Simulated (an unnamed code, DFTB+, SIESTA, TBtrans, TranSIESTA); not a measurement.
# Green-function transport: Au chain with one bond drawn out by 0.8 Å, part 2 of 4

Aim: how much does the transmission of Au chain with one bond drawn out by 0.8 Å hang on the level of theory? The current runs along the third cell vector; the first and last atoms are layers of the leads.

SIESTA 5.4.2, TranSIESTA 5.4.2, TBtrans 5.4.2, the unnamed code and DFTB+ 25.1; PBE, numerical atomic orbitals (DZP), PseudoDojo norm-conserving files converted to PSML; other levels are named step by step (the session's first sound run).

So far. Step 2 (One principal layer of the lead): SIESTA lists orbital radii in bohr. The longest on the lead's atoms, 6.13 bohr, is 3.24 Å, so two such orbitals overlap up to 6.49 Å; the nearest atoms of layers two apart are 10.40 Å apart. The projectors of the pseudopotentials let the Hamiltonian reach a little farther than the overlap. Step 3 (The junction at zero bias, case PBE, DZP): The open region is not held to a fixed charge; it ends 0.0024 electron over neutrality, which is small.

## 4. Transmission at zero bias, case PBE, DZP

This step: PBE, numerical atomic orbitals (DZP), PseudoDojo norm-conserving files converted to PSML; open system by non-equilibrium Green functions (TBtrans 5.4.2).

T(E) comes from the Green function of the saved Hamiltonian with both leads attached, energy by energy.

TBT.fdf reads:

```
TS.Voltage 0 eV
%block TBT.k
  1 0 0 0.0
  0 1 0 0.0
  0 0 1 0.0
%endblock TBT.k
%block TBT.Contour.line
  from -2.0125 eV to 2.0125 eV
  delta 0.025 eV
  method mid-rule
%endblock TBT.Contour.line
TBT.T.Bulk true
TBT.DOS.Gf true
TBT.T.Eig 3
TBT.Elecs.Eta 0.0001 eV
TBT.DOS.A true
TBT.Current.Orb true
%include DEV.fdf
```

The run is started by

```
$ OMP_NUM_THREADS=1 tbtrans TBT.fdf > dzp.tbt0.out
```

Numbers of over 12 decimals in the logs are rounded to 6 here.

What it wrote:

```text
[set-up: chosen lines alone; mixer, timer, moment and ruler lines and repeats of a warning are left out throughout]
                           *  WELCOME TO TBtrans  *
reinit: Reading from file TBT.fdf
reinit: System Label: DEV
tbt: Number of transport k-points = 1
tbt: Electronic temperature (reference)             =  300.0000 K
tbt: No applied bias
tbt:           >> Electrodes <<
tbt: >> Left
tbt:   Chemical shift                               =    0.000000 eV
tbt:   Electronic temperature                       =  300.000000 K
tbt:   Electrode self-energy imaginary Eta          =  0.1000E-03 eV
tbt: >> Right
tbt:   Chemical shift                               =    0.000000 eV
tbt:   Electronic temperature                       =  300.000000 K
tbt:   Electrode self-energy imaginary Eta          =  0.1000E-03 eV
ts:              >> TBtrans contour <<
 Left principal cell is perfect!
 Right principal cell is perfect!
Region (4): [A]-device
  [ 4 -- 7 ]
  [ 1 -- 3 ]
  [ 4 -- 5 ]
  [ 8 -- 10 ]
  [ 6 -- 7 ]
Region (3): [TRI] device region
tbt: Estimated file size of DEV.TBT.nc: 2.398 MB
[...]
Currents (ensure entire Fermi function window):
Left -> Right, V [V] / I [A]:  0.00000     V /  0.00000     A
Left -> Right, V [V] / P [W]:  0.00000     V /  0.00000     W
```

This step gave:

```
transmission at the Fermi level : 0.6708
open channels of the lead       : 0.9996
conductance                     : 0.8291 G₀
thermopower                     : 32.91 μV/K
```

One spin. Transmission against energy, zero at the Fermi level:

```
energy (eV)  transmission
     -2.000         0.415
     -1.900         0.447
     -1.800         0.479
     -1.700         0.509
     -1.600         0.533
     -1.500         0.550
     -1.400         0.560
     -1.300         0.564
     -1.200         0.562
     -1.100         0.557
     -1.000         0.561
     -0.900         0.705
     -0.875         0.796
     -0.800         0.677
     -0.700         0.752
     -0.600         0.897
     -0.500          1.03
     -0.400          1.14
     -0.300          1.25
     -0.200          1.39
     -0.150          1.51
     -0.100          1.23
      0.000         0.671
      0.100         0.685
      0.200         0.697
      0.300         0.707
      0.400         0.716
      0.500         0.724
      0.600         0.731
      0.700         0.737
      0.800         0.743
      0.900         0.748
      1.000         0.753
      1.100         0.758
      1.200         0.763
      1.300         0.768
      1.400         0.774
      1.500         0.779
      1.600         0.784
      1.700         0.790
      1.800         0.796
      1.900         0.801
      2.000         0.807
```

Mulliken DOS an atom, one spin over height of the atomic layer and energy from the Fermi level.

Ten even steps from '_' (0.1 states/eV) to '@' (7.6 states/eV), each cell a mean:
```
________
________
________
________
________
________
________
________
________
________
________
--::::--
--::::--
::::::::
..::::..
==@@@@==
==----==
__....__
__....__
__....__
__....__
........
```
Columns: height of the atomic layer (Å) from 9.1 to 17.7 (not evenly spaced); rows upwards: energy from the Fermi level (eV) from -2 to 2.

One spin. Table of open channels of the lead by energy, zero at the Fermi level:

energy (eV), open channels of the lead and a bar from the least value:
```
   -2.000       3.00 ############
   -1.900       3.00 ############
   -1.800       3.00 ############
   -1.700       3.00 ############
   -1.600       3.00 ############
   -1.500       3.00 ############
   -1.400       3.00 ############
   -1.300       3.00 ############
   -1.200       3.00 ############
   -1.100       4.99 ########################
   -1.000       5.99 ##############################
   -0.900       5.99 ##############################
   -0.800       5.99 ##############################
   -0.700       4.00 ##################
   -0.600       4.00 ##################
   -0.500       4.00 ##################
   -0.400       4.00 ##################
   -0.300       4.00 ##################
   -0.200       4.00 ##################
   -0.100       3.00 ############
    0.000       1.00 
    0.100       1.00 
    0.200       1.00 
    0.300       1.00 
    0.400       1.00 
    0.500       1.00 
    0.600       1.00 
    0.700       1.00 
    0.800       1.00 
    0.900       1.00 
    1.000       1.00 
    1.100       1.00 
    1.200       1.00 
    1.300       1.00 
    1.400       1.00 
    1.500       1.00 
    1.600       1.00 
    1.700       1.00 
    1.800       1.00 
    1.900       1.00 
    2.000       1.00
```

Eigenchannel transmission against energy, zero at the Fermi level:

```csv
energy (eV),channel 1,channel 2 = channel 3
-2.000,0.361,0.0270
-1.900,0.367,0.0396
-1.800,0.372,0.0535
-1.700,0.374,0.0671
-1.600,0.375,0.0790
-1.500,0.373,0.0883
-1.400,0.370,0.0951
-1.300,0.364,0.0997
-1.200,0.356,0.103
-1.100,0.346,0.106
-1.000,0.341,0.109
-0.900,0.351,0.112
-0.800,0.389,0.117
-0.700,0.472,0.124
-0.600,0.587,0.133
-0.500,0.688,0.146
-0.400,0.759,0.165
-0.300,0.809,0.192
-0.200,0.863,0.231
-0.100,0.666,0.280
0.000,0.671,2.4e-7
0.100,0.685,1.5e-9
0.200,0.697,1.7e-10
0.300,0.707,3.8e-11
0.400,0.716,1.2e-11
0.500,0.724,4.9e-12
0.600,0.731,2.3e-12
0.700,0.737,1.2e-12
0.800,0.743,6.5e-13
0.900,0.748,3.9e-13
1.000,0.753,2.5e-13
1.100,0.758,1.7e-13
1.200,0.763,1.2e-13
1.300,0.768,8.9e-14
1.400,0.774,6.8e-14
1.500,0.779,5.4e-14
1.600,0.784,4.4e-14
1.700,0.790,3.7e-14
1.800,0.796,3.2e-14
1.900,0.801,2.9e-14
2.000,0.807,2.6e-14
```

The conductance is 0.829 G0. That is a thermal mean; T at the Fermi level itself gives 0.671 G0. By hand: With G0 = 2e²/h = 77.48 µS, G = 0.829 × 77.48 µS = 64.2 µS, a resistance of 15.6 kΩ.

## 5. The same cell by plane waves

This step: PBE, plane waves with PAW; transmission by layers (unnamed code).

Plane waves have no basis tied to the atoms, so this run checks the orbital bases from outside. It uses PAW potentials and a periodic cell whose end atoms stand for the leads. Level: PBE, plane waves with PAW; transmission by layers.

input.yaml reads:

```yaml
crystal:
  lattice:
    - [9.0, 0.0, 0.0]
    - [0.0, 9.0, 0.0]
    - [0.0, 0.0, 26.8]
  atoms:
    - { symbol: Au, position: [0.5, 0.5, 0.0485074627] }
    - { symbol: Au, position: [0.5, 0.5, 0.1455223881] }
    - { symbol: Au, position: [0.5, 0.5, 0.2425373134] }
    - { symbol: Au, position: [0.5, 0.5, 0.3395522388] }
    - { symbol: Au, position: [0.5, 0.5, 0.4365671642] }
    - { symbol: Au, position: [0.5, 0.5, 0.5634328358] }
    - { symbol: Au, position: [0.5, 0.5, 0.6604477612] }
    - { symbol: Au, position: [0.5, 0.5, 0.7574626866] }
    - { symbol: Au, position: [0.5, 0.5, 0.8544776119] }
    - { symbol: Au, position: [0.5, 0.5, 0.9514925373] }
kpoints:
  mp_grid: { grid: [1, 1, 3] }
hamiltonian:
  xc: pbe
scf:
  occupations: { method: fermi_dirac, width: 0.05 }
output:
  transmission:
    leads: [[0, 1]]
    e_range: [-2.0, 2.0]
    de: 0.05
    kmesh: [1, 1]
    reduced_basis: true
  write_potential: true
  write_density: true
  volumetric_format: npy
```

The run is started by

```
$ dft run input.yaml --threads 1 --pin off --max-ram 4096MiB --backend cpu --events-out ev --progress --plain --runs-dir out
```

What it wrote:

```text
Engine: dft, x86_64-unknown-linux-gnu
Pseudopotentials: kind: paw
Pseudopotential: Au, paw, valence charge 19, recommended cutoff 420 eV (normal), Au.paw
Functional definition: PBE
  parameter kappa = 0.804
  parameter beta = 0.066725
  exchange = pbe_x(kappa = kappa, mu = beta*pi^2/3)
  correlation = pbe_c(beta = beta)
Crystal: 10 atoms, lattice volume = 2170.800 Å³
Basis set: ecut = 420 eV, 42397 PW (Γ)
Bands: 114, of which v1, the nominal top of the filled ones, is band 95 counted from 1 (94 counted from 0)
Symmetry: 16 space group operations
Space group: P4/mmm (ITA 123), of the structure as read, at distance tolerance 1.3e-4 Å
k-points: 2 of 3
Non-local potential: Au, projectors of the file, l = 0: 3, l = 1: 2, l = 2: 2, l = 3: 1
PAW form: soft (Blöchl's): semilocal exchange-correlation on the pseudo side does not see the compensation charge
PAW one-centre angular grid: Au, 590 points (default); XC on 64 Gauss nodes
Initial density: superposition of atomic densities (neutral atoms: chi_scale 0, normalization atom), corrected by the library's trained network
Initial wavefunctions: pseudopotential atomic-orbital guess
Functional: x = pbe(κ = 0.804, μ = 0.219515), c = pbe(β = 0.066725)
SCF iter   1: F=—  HF=-131477.868371 eV  |F-HF|=—  |Δ(HF+E_count)|=         —  Δρ=3.82e-3  dr2=9.29e-1  ethr=1.77e-3  ⟨swp⟩=7.5  Hψ=961  notcnv=0  defer=8
preconditioner: auto → LDOS  [insulator: Δε(μ)=0.203 eV  Ē_g=5.928 eV  σ=0.050 eV  W_gap=0.74  n_scr=218 (ndim 8)  ℏωp=8.4 eV  f_vac=0.789  D(μ)=9.10/eV (n_scr^D=26)  ε∞_Penn≈3.0  β→1.0]
SCF iter   2: F=—  HF=-131477.824576 eV  |F-HF|=—  |Δ(HF+E_count)|=   4.38e-2  Δρ=3.45e-3  dr2=2.78e-1  ethr=4.89e-4  ⟨swp⟩=3.0  Hψ=388  notcnv=0  defer=19
SCF iter   3: F=—  HF=-131477.787364 eV  |F-HF|=—  |Δ(HF+E_count)|=   3.72e-2  Δρ=9.82e-4  dr2=8.35e-2  ethr=1.46e-4  ⟨swp⟩=2.0  Hψ=338  notcnv=0  defer=19
SCF iter   4: F=—  HF=-131477.783168 eV  |F-HF|=—  |Δ(HF+E_count)|=   4.20e-3  Δρ=4.78e-4  dr2=1.79e-2  ethr=4.39e-5  ⟨swp⟩=2.5  Hψ=281  notcnv=0  defer=19
SCF iter   5: F=—  HF=-131477.781795 eV  |F-HF|=—  |Δ(HF+E_count)|=   1.37e-3  Δρ=2.58e-4  dr2=3.85e-3  ethr=9.40e-6  ⟨swp⟩=2.5  Hψ=299  notcnv=0  defer=19
SCF iter   6: F=—  HF=-131477.781841 eV  |F-HF|=—  |Δ(HF+E_count)|=   4.60e-5  Δρ=1.32e-4  dr2=1.30e-3  ethr=2.03e-6  ⟨swp⟩=1.5  Hψ=210  notcnv=0  defer=19
SCF iter   7: F=—  HF=-131477.781895 eV  |F-HF|=—  |Δ(HF+E_count)|=   5.40e-5  Δρ=6.38e-5  dr2=3.17e-4  ethr=6.85e-7  ⟨swp⟩=2.0  Hψ=223  notcnv=0  defer=19
SCF iter   8: F=—  HF=-131477.781999 eV  |F-HF|=—  |Δ(HF+E_count)|=   1.04e-4  Δρ=2.74e-5  dr2=6.10e-5  ethr=1.67e-7  ⟨swp⟩=2.0  Hψ=211  notcnv=0  defer=19
SCF iter   9: F=—  HF=-131477.782486 eV  |F-HF|=—  |Δ(HF+E_count)|=   4.87e-4  Δρ=1.33e-5  dr2=9.62e-6  ethr=3.21e-8  ⟨swp⟩=1.0  Hψ=228  notcnv=0  defer=19
SCF iter  10: F=—  HF=-131477.782490 eV  |F-HF|=—  |Δ(HF+E_count)|=   4.45e-6  Δρ=7.02e-6  dr2=1.83e-6  ethr=5.07e-9  ⟨swp⟩=2.0  Hψ=314  notcnv=0  defer=19
SCF iter  11: F=—  HF=-131477.782491 eV  |F-HF|=—  |Δ(HF+E_count)|=   4.52e-7  Δρ=4.09e-6  dr2=8.93e-7  ethr=9.63e-10  ⟨swp⟩=2.5  Hψ=309  notcnv=0  defer=19
SCF iter  12: F=—  HF=-131477.782491 eV  |F-HF|=—  |Δ(HF+E_count)|=   4.14e-8  Δρ=3.14e-6  dr2=4.64e-7  ethr=4.70e-10  ⟨swp⟩=1.5  Hψ=210  notcnv=0  defer=19
SCF iter  13: F=—  HF=-131477.782491 eV  |F-HF|=—  |Δ(HF+E_count)|=   2.05e-8  Δρ=2.05e-6  dr2=2.03e-7  ethr=2.44e-10  ⟨swp⟩=2.0  Hψ=319  notcnv=0  defer=19
SCF iter  14: F=-131477.782491 eV  HF=-131477.782491 eV  |F-HF|=1.93e-8  |Δ(HF+E_count)|=   1.31e-8  Δρ=8.84e-7  dr2=4.16e-8  ethr=5.26e-11  ⟨swp⟩=16.5  Hψ=994  notcnv=0
SCF 1 converged in 14 iterations: F = -131477.782491 eV  dr2 = 4.16e-8
  greatest PAW one-centre occupation: 1.000 electrons in one spin orbital (limit 2), on the Au atom at site 6 (counted from 0), in its partial waves of l = 0
transmission: 34 of 204 steps passed
transmission: 68 of 204 steps passed
[...]
transmission: 204 of 204 steps passed
WARN: The output density's exchange-correlation potential varies sharply where the density is thin. Do not read a vacuum level from v_tot or v_xc, or from such a field of the output density. On a cell that repeats whose density bears no net charge and no dipole along the vacuum's axis use v_es (v_loc + v_h of the components); under efield.dipole_correction with no amplitude use v_es + v_field, which holds any externa [...]
SCF converged after 14 iterations
Free energy (F): -131477.782491 eV
Harris-Foulkes:  -131477.782491 eV  (|F-HF|=1.93e-8)
Internal energy: -131477.627334 eV  (E = F + TS)
E sigma→0 (E₀):  -131477.704912 eV
Entropy (-TS):   -0.155157 eV (-15.516 meV/atom)
Fermi energy:    -4.410379 eV
--- Per-component energies (eV) ---
  E_band       = -6301.666352
  E_kinetic    = 6059.070748
  E_local      = -63230.282479  (includes V_loc(G=0)·N_el)
  E_nonlocal   = 753.879879
  E_hartree    = 28239.328063
  E_xc         = -2258.450644
  E_vxc        = -2719.640342  (∫ρ·V_xc dr)
  E_paw        = -97081.701330  (= ΣΔE_a)
  E_vpaw       = -3643.370774  (= ΣTr[D̂ρ^β])
  E_aug_tail   = 0.014406  (compensation charges beyond the density's cutoff)
  E_ewald      = -3959.485977
  E_smearing   = -0.155157  (= −TS)
  E_closure    = 0.000000  (closes the sum)
  Σ components = -131477.782491   (vs F -131477.782491, Δ=0.00e0)
--- Band table (eV) ---
  k-point 0: bands = [... 91 lower, -4.7095, -4.5875, -4.4835, -4.4835, -4.1748, -3.9354, -2.2340, -1.8786, ... 15 higher]
  k-point 1: bands = [... 91 lower, -4.6493, -4.5979, -4.5054, -4.5054, -4.4124, -3.5595, -2.8262, -1.1978, ... 15 higher]
--- Transmission ---
  basis      : 717 plane waves across, 34 finite elements along
  points     : 1, standing for a mesh of 1 x 1
  energies   : 81 from -2.000000 to 2.000000 eV about the Fermi level, 0.050000 eV apart; the leads are filled to 0.000000 eV, and channels, transmission and decay are at 0.000000 eV
  crystal 0  : Au1, at the sites [0, 1], period 2.6000 Å, over 26.00 Å; its Hamiltonian steps by up to 6.4 meV
    offset         : up to 0.0000 Å between an atom of the period and one for which it stands
    channels       : 1.000000e0 a spin
    conductance    : none, the energies end too early or step too widely for 300 K: set another output.transmission.e_range or a lower de, or, where they end at an eighth of basis.ecutwfc, a higher one
  junction   : crystal 0 to crystal 0, 0.70 to 24.90 Å
    transmission   : 7.001230e-1 a spin
    error estimate : 7.084417e-7 a spin from the reduction of the transverse basis, at the most 1.255671e-5 at -1.050000 eV
    conductance    : none, the energies end too early or step too widely for 300 K: set another output.transmission.e_range or a lower de, or, where they end at an eighth of basis.ecutwfc, a higher one
```

It took 3.2 min on 1 thread; peak memory 2 GiB.

In the SCF lines HF is the Harris–Foulkes energy and dr2 the Hartree energy of the density residual, in eV; the loop may stop once dr2 is under the threshold and the program's other checks hold. Hψ counts applications of the Hamiltonian.

Numbers from this step:

```yaml
free_energy: -131477.7825 eV
transmission_at_the_fermi_level: 0.7001
```

One spin. Transmission against energy, zero at the Fermi level:

```
energy (eV)  transmission
      -2.00         0.490
      -1.85         0.559
      -1.70         0.614
      -1.60         0.637
      -1.45         0.655
      -1.30         0.658
      -1.15         0.883
      -1.10          1.07
      -1.05         0.980
      -0.90         0.734
      -0.75         0.888
      -0.60          1.10
      -0.50          1.18
      -0.35          1.27
      -0.20          1.58
      -0.05         0.700
       0.00         0.700
       0.05         0.701
       0.20         0.705
       0.35         0.709
       0.50         0.713
       0.60         0.717
       0.75         0.723
       0.90         0.730
       1.05         0.737
       1.15         0.742
       1.30         0.751
       1.45         0.759
       1.60         0.768
       1.70         0.774
       1.85         0.784
       2.00         0.793
```

One spin. The open channels of the lead by energy, zero at the Fermi level:

energy (eV), open channels of the lead and a bar from the least value:
```
    -2.00       3.00 ############
    -1.85       3.00 ############
    -1.70       3.00 ############
    -1.60       3.00 ############
    -1.45       3.00 ############
    -1.30       5.00 ########################
    -1.15       5.00 ########################
    -1.05       5.00 ########################
    -0.90       6.00 ##############################
    -0.75       4.00 ##################
    -0.60       4.00 ##################
    -0.50       4.00 ##################
    -0.35       4.00 ##################
    -0.20       4.00 ##################
    -0.05       1.00 
     0.00       1.00 
     0.05       1.00 
     0.20       1.00 
     0.35       1.00 
     0.50       1.00 
     0.60       1.00 
     0.75       1.00 
     0.90       1.00 
     1.05       1.00 
     1.15       1.00 
     1.30       1.00 
     1.45       1.00 
     1.60       1.00 
     1.70       1.00 
     1.85       1.00 
     2.00       1.00
```

The transmission at the Fermi level is 0.700.

At the Fermi level the transmission is 0.700.

(Continued in part 3 of 4.)

[Logs are printed without paths, hosts, clocks, repeated set-up lines and the standing remarks that a program may print on its own settings, such as how far it seeks lower states.]

[Hosts, paths, dates, database ids (printed as entryN), source tags and the programs' standing remarks are cut or masked in the printed files.]

[The hand estimate by Mott's formula is printed only where it lies within 25 % of the full integral.]
